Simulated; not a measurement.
Records of electronic-structure calculations.

### Simulated STM of Mo(100)-p(2x2)-Tl, top site

The cell holds 21 atoms: 20 Mo and 1 Tl. Its edges and angles: a = 6.300 Å, b = 6.300 Å, c = 26.349 Å, α = 90.0°, β = 90.0°, γ = 90.0°. Vacuum lies along c.

- method: plane-wave DFT, PBE, built-in PAW; Tersoff-Hamann images (and 3 further levels or steps)
- program: unnamed code
- settings of one run: cutoff 420 eV, 10×10×1 k-mesh, Fermi-Dirac occupations, smearing width 0.05 eV, surface Mo(100)-p(2x2)-Tl, top site, biases (-0.1, -0.5, -1, 0.1, 0.5, 1) V, heights (3, 4.5) Å, PAW set soft 2
- cost: 6 runs, 13 min in all on 8 threads of Arm Neoverse V2, shared host (the runs of this entry)
- notes: The program’s warnings: xc potential rough in thin density. Windows of 0.1 eV or less hold few states of the mesh, so their images are sensitive to sampling. The in-plane cell was held at the value typed in, not relaxed. Spin-orbit coupling is left out, which matters for the bands of elements this heavy.
- work function: 3.40 eV
- filled states, sample bias -0.1 V, setpoint the mean density at 4.5 Å: corrugation 2.4 Å, highest over Tl
- filled states, sample bias -0.5 V, setpoint the mean density at 4.5 Å: corrugation 2.1 Å, highest over Tl
- filled states, sample bias -1 V, setpoint the mean density at 4.5 Å: corrugation 1.9 Å, highest over Tl
- empty states, sample bias +0.1 V, setpoint the mean density at 4.5 Å: corrugation 2.1 Å, highest over Tl
- empty states, sample bias +0.5 V, setpoint the mean density at 4.5 Å: corrugation 2.4 Å, highest over Tl
- empty states, sample bias +1 V, setpoint the mean density at 4.5 Å: corrugation 1.3 Å, highest over Tl

The bright spots lie over Tl in the filled states and over Tl in the empty states, with corrugations from 1.3 to 2.4 Å. Between 3 and 5 Å the density falls as exp(−2κz) with κ from 0.89 to 1.03 Å⁻¹, so the current drops by a factor of 6.0 to 7.9 per ångström.

[Hosts, paths, dates, database ids (printed as entryN), source tags and the programs' standing remarks are cut or masked in the printed files.]
